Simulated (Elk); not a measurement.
**E(M) of GaCo**

Aim: the energy of GaCo as a function of its total spin moment.

Program: Elk 11.2.3 (patched build). Level of theory: PBE; all-electron APW+lo, Dirac cores, scalar-relativistic bands. Results are calculated unless marked as measured.

## Step 1: Starting point

Symmetry: Pm-3m, No. 221, cubic system. Conventional cell: a = 2.878 Å, b = 2.878 Å, c = 2.878 Å, α = 90.00°, β = 90.00°, γ = 90.00°. Nearest to Ga lie 8 Co at 2.49 Å. Co has 8 Ga at 2.49 Å nearest. Farther neighbours are not listed.

## Step 2: Unconstrained state

The free run shows where the moment settles by itself and gives the state from which the held runs start.

The last three numbers of an atom's line are a seed field in its sphere. It points against the wanted moment and shrinks by the factor reducebf each loop.

Contents of elk.in:

```
tasks
  0

xctype
  20

rgkmax
  7.0

nempty
  12

swidth
  0.003

reducebf
  0.5

epsengy
  1e-05

maxscl
  120

lmaxi
  3

spinpol
  .true.

sppath
  './'

avec
  5.43863178667 0.00000000000 0.00000000000
  0.00000000000 5.43863178667 0.00000000000
  0.00000000000 0.00000000000 5.43863178667

atoms
  2
  'Ga.in'
  1
  0.5000000000 0.5000000000 0.5000000000   0.000000 0.000000 0.000000
  'Co.in'
  1
  0.0000000000 0.0000000000 0.0000000000   0.000000 0.000000 -0.060000

ngridk
  8 8 8
```

Run with:

```sh
> OMP_NUM_THREADS=2 elk
```

Numbers of over 12 decimals in the logs are rounded to 6 here.

What it wrote:

```text
Warning(gndstate): core states of species 1 leak from the muffin-tin :   0.1109603859E-02
Warning(gndstate): core states of species 2 leak from the muffin-tin :   0.7116827864E-03

--- INFO.OUT ---
┌─────────────────────────┐
│ Elk code version 11.2.3 │
└─────────────────────────┘

All units are atomic (Hartree, Bohr, etc.)

┌─────────────────────────────────────────────────┐
│ Ground-state run starting from atomic densities │
└─────────────────────────────────────────────────┘

Lattice vectors :
   5.438631787       0.000000000       0.000000000
   0.000000000       5.438631787       0.000000000
   0.000000000       0.000000000       5.438631787

Reciprocal lattice vectors :
   1.155287865       0.000000000       0.000000000
   0.000000000       1.155287865       0.000000000
   0.000000000       0.000000000       1.155287865

Unit cell volume      :    160.8677435
Brillouin zone volume :    1.541951221

Muffin-tin inner radius fraction :   0.1000000000E-01

Nuclei treated as point charges

Species : 1 (Ga)
 parameters loaded from : Ga.in
 name : gallium
 nuclear charge    :   -31.00000000
 electronic charge :    31.00000000
 atomic mass :    127097.2539
 muffin-tin radius :    2.329996645
 number of radial points in muffin-tin :    993
 inner part over the whole radius :   0.9882189333E-02
 number on inner part of muffin-tin    :    701
 approximate nuclear radius :   0.7562051033E-04
 number of mesh points to nuclear radius :    339
 atomic positions (lattice), magnetic fields (Cartesian) :
  1 :   0.00000000  0.00000000  0.00000000    0.00000000  0.00000000  0.00000000

Species : 2 (Co)
 parameters loaded from : Co.in
 name : cobalt
 nuclear charge    :   -27.00000000
 electronic charge :    27.00000000
 atomic mass :    107428.6517
 muffin-tin radius :    2.329996645
 number of radial points in muffin-tin :    993
 inner part over the whole radius :   0.9927653464E-02
 number on inner part of muffin-tin    :    700
 approximate nuclear radius :   0.7243775530E-04
 number of mesh points to nuclear radius :    334
 atomic positions (lattice), magnetic fields (Cartesian) :
  1 :   0.50000000  0.50000000  0.50000000    0.00000000  0.00000000 -0.06000000

Total number of atoms per unit cell :    2
Total muffin-tin volume :    105.9703800
 ratio of muffin-tin to unit cell volume :   0.6587422545

Spin treatment :
 spin-polarised
 global magnetic field (Cartesian) :    0.000000000       0.000000000       0.000000000
 collinear magnetisation in z-direction

Number of Bravais lattice symmetries :   48
Number of crystal symmetries         :   48
Crystal has inversion symmetry
Real symmetric eigensolver will be used

k-point grid :      8     8     8
k-point offset :    0.000000000       0.000000000       0.000000000
k-point set is reduced with full crystal symmetry group
Total number of k-points :       35

Muffin-tin radius times maximum |G+k| :    7.000000000
 using average radius
Maximum |G+k| for APW functions       :    3.004296172
Maximum (1/2)|G+k|²                   :    4.512897745
Maximum |G| for potential and density :    12.00000000
Constant for pseudocharge density :    7
 order of it for each species :   14  14
 order of it for pair densities of each species (exact exchange by exxq0 0: 14) :   10  10
Radial integration step length :    1

G-vector grid sizes :     21    21    21
Number of G-vectors :     4697

Maximum angular momentum used for
 APW functions            :    8
 outer part of muffin-tin :    6
 inner part of muffin-tin :    3

Total nuclear charge    :   -58.00000000
Total core charge       :    30.00000000
Total valence charge    :    28.00000000
Total excess charge     :    0.000000000
Total electronic charge :    58.00000000

Effective Wigner radius, rₛ :   0.8716004698

Number of empty states         :     24
Total number of valence states :     78
Total number of core states    :     30

Third-order local-orbitals added for an l without core states : T
Total number of local-orbitals :     41

Exchange-correlation functional :     20     0     0
 Perdew-Burke-Ernzerhof, Phys. Rev. Lett. 77, 3865 (1996)
 gradient requirement :    1
 generalised gradient approximation (GGA)

Smearing type :    3
 Fermi-Dirac
Smearing width :   0.3000000000E-02
Effective electronic temperature (K) :    947.3250744

Mixing type :    3
 Broyden mixing, J. Phys. A: Math. Gen. 17, L317 (1984)

Kohn-Sham potential initialised from atomic data

┌──────────────────────────────┐
│ Self-consistent loop started │
└──────────────────────────────┘

┌─────────────────┐
│ Loop number : 1 │
└─────────────────┘

Energies :
 Fermi                       :     0.200103
 sum of occupied eigenvalues :     -1919.8373494356
 electron kinetic            :      3397.6935323881
 core electron kinetic       :      3127.2737096861
 Coulomb                     :     -6599.8193567374
 Coulomb potential           :     -5133.7184862475
 nuclear-nuclear             :     -564.24793896892
 electron-nuclear            :     -6957.6753559811
 Hartree                     :      922.10393821261
 Madelung                    :     -4032.9601136137
 xc potential                :     -183.73763556884
 xc effective B-field        :    -0.37382078225221E-01
 external B-field            :      0.000000
 exchange                    :     -132.87505971727
 correlation                 :     -2.808798
 electron entropic           :    -0.16515435573195E-02
 total energy                :     -3337.8113339016
 (external B-field energy excluded from total)

Density of states at Fermi energy :    57.80754234
 (states/Hartree/unit cell)

Estimated indirect band gap :   0.1801154153E-02
 from k-point 29 to k-point 7
Estimated direct band gap   :   0.3558580695E-02
 at k-point 29

Charges :
 core                        :    30.00000000
 valence                     :    28.00000000
 interstitial                :    1.969537377
 muffin-tins (core leakage)
  species : 1 (Ga)
   atom 1                    :    29.48655233     (  0.1200771583E-02)
  species : 2 (Co)
   atom 1                    :    26.54391030     (  0.6950207861E-03)
 total in muffin-tins        :    56.03046262
 total calculated charge     :    57.99793446
 total charge                :    58.00000000
 error                       :   0.2065542394E-02

Moments :
 interstitial                :  -0.7667309933E-01
 muffin-tins
  species : 1 (Ga)
   atom 1                    :  -0.8242931193E-01
  species : 2 (Co)
   atom 1                    :    1.277857275
 total in muffin-tins        :    1.195427964
 total moment                :    1.118754864

┌─────────────────┐
│ Loop number : 2 │
└─────────────────┘

Energies :
 Fermi                       :     0.202802
 sum of occupied eigenvalues :     -1919.7691135121
 electron kinetic            :      3398.3929348063
 core electron kinetic       :      3127.8523382850
 Coulomb                     :     -6599.6988611865
 Coulomb potential           :     -5133.8406245693
 nuclear-nuclear             :     -564.24793896892
 electron-nuclear            :     -6957.3055110252
 Hartree                     :      921.85458880765
 Madelung                    :     -4032.7785489018
 xc potential                :     -184.25465541895
 xc effective B-field        :    -0.37707411857761E-01
 external B-field            :      0.000000
 exchange                    :     -132.85849532162
 correlation                 :     -2.808810
 electron entropic           :    -0.16593063030729E-02
 total energy                :     -3336.9748913148
 (external B-field energy excluded from total)

Density of states at Fermi energy :    58.16847199
 (states/Hartree/unit cell)

Estimated indirect band gap :   0.5599870950E-03
 from k-point 31 to k-point 24
Estimated direct band gap   :   0.3167578126E-02
 at k-point 29

Charges :
 core                        :    30.00000000
 valence                     :    28.00000000
 interstitial                :    1.977005609
 muffin-tins (core leakage)
  species : 1 (Ga)
   atom 1                    :    29.49730826     (  0.1198221991E-02)
  species : 2 (Co)
   atom 1                    :    26.52568613     (  0.6968280006E-03)
 total in muffin-tins        :    56.02299439
 total calculated charge     :    57.99793555
 total charge                :    58.00000000
 error                       :   0.2064449108E-02

Moments :
 interstitial                :  -0.7728938074E-01
 muffin-tins
  species : 1 (Ga)
   atom 1                    :  -0.8347235147E-01
  species : 2 (Co)
   atom 1                    :    1.283866614
 total in muffin-tins        :    1.200394263
 total moment                :    1.123104882

RMS change in Kohn-Sham potential (target) :    4.673042361     (  0.1000000000E-05)
Absolute change in total energy (target)   :   0.8364425868     (  0.1000000000E-04)

[... loops 3 to 18 left out ...]

┌──────────────────┐
│ Loop number : 19 │
└──────────────────┘

Energies :
 Fermi                       :     0.341133
 sum of occupied eigenvalues :     -1914.1521589059
 electron kinetic            :      3396.7780040186
 core electron kinetic       :      3127.3197996249
 Coulomb                     :     -6598.8896646225
 Coulomb potential           :     -5134.8320296591
 nuclear-nuclear             :     -564.24793896892
 electron-nuclear            :     -6954.5842001126
 Hartree                     :      919.94247445897
 Madelung                    :     -4031.4736497930
 xc potential                :     -176.09741985711
 xc effective B-field        :    -0.71312853050599E-03
 external B-field            :      0.000000
 exchange                    :     -132.68792743551
 correlation                 :     -2.810861
 electron entropic           :    -0.10326193470334E-02
 total energy                :     -3337.6114812449
 (external B-field energy excluded from total)

Density of states at Fermi energy :    35.46104137
 (states/Hartree/unit cell)

Estimated indirect band gap :   0.1702856553E-02
 from k-point 12 to k-point 9
Estimated direct band gap   :   0.8087211413E-02
 at k-point 24

Charges :
 core                        :    30.00000000
 valence                     :    28.00000000
 interstitial                :    2.053233632
 muffin-tins (core leakage)
  species : 1 (Ga)
   atom 1                    :    29.72546863     (  0.1109604062E-02)
  species : 2 (Co)
   atom 1                    :    26.22129773     (  0.7116828006E-03)
 total in muffin-tins        :    55.94676637
 total calculated charge     :    57.99797496
 total charge                :    58.00000000
 error                       :   0.2025038717E-02

Moments :
 interstitial                :  -0.9379309327E-02
 muffin-tins
  species : 1 (Ga)
   atom 1                    :  -0.7229098225E-02
  species : 2 (Co)
   atom 1                    :   0.1456448436
 total in muffin-tins        :   0.1384157454
 total moment                :   0.1290364361

RMS change in Kohn-Sham potential (target) :   0.6782707546E-06 (  0.1000000000E-05)
Absolute change in total energy (target)   :   0.7161851954E-05 (  0.1000000000E-04)

Convergence targets achieved

┌──────────────────┐
│ Loop number : 20 │
└──────────────────┘

Energies :
 Fermi                       :     0.341133
 sum of occupied eigenvalues :     -1914.1521548351
 electron kinetic            :      3396.7780022386
 core electron kinetic       :      3127.3198014364
 Coulomb                     :     -6598.8896602236
 Coulomb potential           :     -5134.8320302700
 nuclear-nuclear             :     -564.24793896892
 electron-nuclear            :     -6954.5841900681
 Hartree                     :      919.94246881343
 Madelung                    :     -4031.4736450886
 xc potential                :     -176.09741279185
 xc effective B-field        :    -0.71378904575265E-03
 external B-field            :      0.000000
 exchange                    :     -132.68792745836
 correlation                 :     -2.810861
 electron entropic           :    -0.10325710619846E-02
 total energy                :     -3337.6114785606
 (external B-field energy excluded from total)

Density of states at Fermi energy :    35.45942921
 (states/Hartree/unit cell)

Estimated indirect band gap :   0.1702856217E-02
 from k-point 12 to k-point 9
Estimated direct band gap   :   0.8090283756E-02
 at k-point 24

Charges :
 core                        :    30.00000000
 valence                     :    28.00000000
 interstitial                :    2.053233423
 muffin-tins (core leakage)
  species : 1 (Ga)
   atom 1                    :    29.72546919     (  0.1109603859E-02)
  species : 2 (Co)
   atom 1                    :    26.22129739     (  0.7116827864E-03)
 total in muffin-tins        :    55.94676658
 total calculated charge     :    57.99797496
 total charge                :    58.00000000
 error                       :   0.2025037864E-02

Moments :
 interstitial                :  -0.9393303979E-02
 muffin-tins
  species : 1 (Ga)
   atom 1                    :  -0.7235903601E-02
  species : 2 (Co)
   atom 1                    :   0.1457061083
 total in muffin-tins        :   0.1384702047
 total moment                :   0.1290769007

┌──────────────────────────────┐
│ Self-consistent loop stopped │
└──────────────────────────────┘

Warning : core states of species 1 leak from the muffin-tin :   0.1109603859E-02

Warning : core states of species 2 leak from the muffin-tin :   0.7116827864E-03

Wrote STATE.OUT
```

It took 55 s on 2 threads of Arm Neoverse V2, shared host; peak memory 0.12 GiB.

Numbers from this step:

| Quantity | Value |
| --- | --- |
| density of states at the Fermi level | 1.303 states/eV/cell |
| moment between the spheres | -0.009393 μB |
| magnetization | 0.1291 μB |
| final state | weakly magnetic |
| largest moment | 0.1457 μB |

After 20 cycles the largest moment is only 0.146 μB.

## Step 3: Moment fixed at 0.182 μB

Holding the total moment away from its free value maps the energy around and beyond the minimum.

A uniform field is adjusted until the total moment meets the target; the run goes on from the state before.

elk.in: that of step 2 with these lines changed.

```diff
@@ -1,3 +1,3 @@
 tasks
-  0
+  1
 
@@ -30,2 +30,11 @@
 
+fsmtype
+  1
+
+momfix
+  0.000000 0.000000 0.182000
+
+taufsm
+  0.005
+
 sppath
@@ -45,3 +54,3 @@
   1
-  0.0000000000 0.0000000000 0.0000000000   0.000000 0.000000 -0.060000
+  0.0000000000 0.0000000000 0.0000000000   0.000000 0.000000 -0.000060
```

Run with:

```sh
> OMP_NUM_THREADS=2 elk
```

What it wrote:

```text
Warning(gndstate): core states of species 1 leak from the muffin-tin :   0.1109609117E-02
Warning(gndstate): core states of species 2 leak from the muffin-tin :   0.7116546295E-03

--- INFO.OUT ---
┌─────────────────────────┐
│ Elk code version 11.2.3 │
└─────────────────────────┘

All units are atomic (Hartree, Bohr, etc.)

┌──────────────────────────────────────────┐
│ Ground-state run resuming from STATE.OUT │
└──────────────────────────────────────────┘

Lattice vectors :
   5.438631787       0.000000000       0.000000000
   0.000000000       5.438631787       0.000000000
   0.000000000       0.000000000       5.438631787

Species : 1 (Ga)
 muffin-tin radius :    2.329996645
 atomic positions (lattice), magnetic fields (Cartesian) :
  1 :   0.00000000  0.00000000  0.00000000    0.00000000  0.00000000  0.00000000

Species : 2 (Co)
 muffin-tin radius :    2.329996645
 atomic positions (lattice), magnetic fields (Cartesian) :
  1 :   0.50000000  0.50000000  0.50000000    0.00000000  0.00000000  0.00000000

Total number of atoms per unit cell :    2
Total muffin-tin volume :    105.9703800
 ratio of muffin-tin to unit cell volume :   0.6587422545

Spin treatment :
 spin-polarised
 global magnetic field (Cartesian) :    0.000000000       0.000000000       0.000000000
 collinear magnetisation in z-direction
 fixed spin moment (FSM) calculation, type :    1
  fixing total moment to (Cartesian) :
     0.000000000       0.000000000      0.1820000000

Number of Bravais lattice symmetries :   48
Number of crystal symmetries         :   48
Crystal has inversion symmetry
Real symmetric eigensolver will be used

k-point grid :      8     8     8
k-point offset :    0.000000000       0.000000000       0.000000000
k-point set is reduced with full crystal symmetry group
Total number of k-points :       35

Muffin-tin radius times maximum |G+k| :    7.000000000
 using average radius
Maximum |G+k| for APW functions       :    3.004296172
Maximum (1/2)|G+k|²                   :    4.512897745
Maximum |G| for potential and density :    12.00000000
Constant for pseudocharge density :    7
 order of it for each species :   14  14
 order of it for pair densities of each species (exact exchange by exxq0 0: 14) :   10  10
Radial integration step length :    1

G-vector grid sizes :     21    21    21
Number of G-vectors :     4697

Maximum angular momentum used for
 APW functions            :    8
 outer part of muffin-tin :    6

Number of empty states         :     24
Total number of valence states :     78
Total number of core states    :     30

Third-order local-orbitals added for an l without core states : T
Total number of local-orbitals :     41

Exchange-correlation functional :     20     0     0
 Perdew-Burke-Ernzerhof, Phys. Rev. Lett. 77, 3865 (1996)
 gradient requirement :    1
 generalised gradient approximation (GGA)

Smearing type :    3
 Fermi-Dirac
Smearing width :   0.3000000000E-02
Effective electronic temperature (K) :    947.3250744

Mixing type :    1
 Adaptive linear mixing

Potential read in from STATE.OUT

┌──────────────────────────────┐
│ Self-consistent loop started │
└──────────────────────────────┘

[... earlier loops left out ...]

┌──────────────────┐
│ Loop number : 58 │
└──────────────────┘

Energies :
 Fermi                       :     0.340494
 sum of occupied eigenvalues :     -1914.1523568785
 electron kinetic            :      3396.7791889210
 core electron kinetic       :      3127.3199173467
 Coulomb                     :     -6598.8906209790
 Coulomb potential           :     -5134.8329963098
 nuclear-nuclear             :     -564.24793896892
 electron-nuclear            :     -6954.5843543035
 Hartree                     :      919.94167229342
 Madelung                    :     -4031.4741228241
 xc potential                :     -176.09708721756
 xc effective B-field        :    -0.14038389440675E-02
 external B-field            :      0.000000
 exchange                    :     -132.68824274402
 correlation                 :     -2.810831
 electron entropic           :    -0.96561676935146E-03
 total energy                :     -3337.6114709408
 (external B-field energy excluded from total)

Density of states at Fermi energy :    33.08329491
 (states/Hartree/unit cell)

Estimated indirect band gap :   0.4541907339E-03
 from k-point 25 to k-point 35
Estimated direct band gap   :   0.1198366589E-01
 at k-point 24

Charges :
 core                        :    30.00000000
 valence                     :    28.00000000
 interstitial                :    2.053235412
 muffin-tins (core leakage)
  species : 1 (Ga)
   atom 1                    :    29.72570581     (  0.1109609117E-02)
  species : 2 (Co)
   atom 1                    :    26.22105878     (  0.7116546295E-03)
 total in muffin-tins        :    55.94676459
 total calculated charge     :    57.99797597
 total charge                :    58.00000000
 error                       :   0.2024032914E-02

Moments :
 interstitial                :  -0.1299566652E-01
 muffin-tins
  species : 1 (Ga)
   atom 1                    :  -0.1011150961E-01
  species : 2 (Co)
   atom 1                    :   0.2050762098
 total in muffin-tins        :   0.1949647002
 total moment                :   0.1819690336

FSM global effective field   :  -0.3221552393E-03

┌──────────────────────────────┐
│ Self-consistent loop stopped │
└──────────────────────────────┘

Warning : core states of species 1 leak from the muffin-tin :   0.1109609117E-02

Warning : core states of species 2 leak from the muffin-tin :   0.7116546295E-03

Wrote STATE.OUT
```

It took 2.6 min on 2 threads; peak memory 0.12 GiB; 5.1 min of CPU time.

Read from the output:

```
magnetization : 0.1820 μB
```

Its energy is that of the free run within the threshold.

[end of part 1 of 2]

[Logs and program files are shortened in this print: banners, set-up blocks, solver, clock and traceback lines can be left out without a mark of their own.]

[Logs are printed without paths, hosts, clocks, repeated set-up lines and the standing remarks that a program may print on its own settings, such as how far it seeks lower states.]

[Hosts, paths, dates, database ids (printed as entryN), source tags and the programs' standing remarks are cut or masked in the printed files.]

[Where a cell is said to come from a database of computed structures, the database is the Materials Project.]
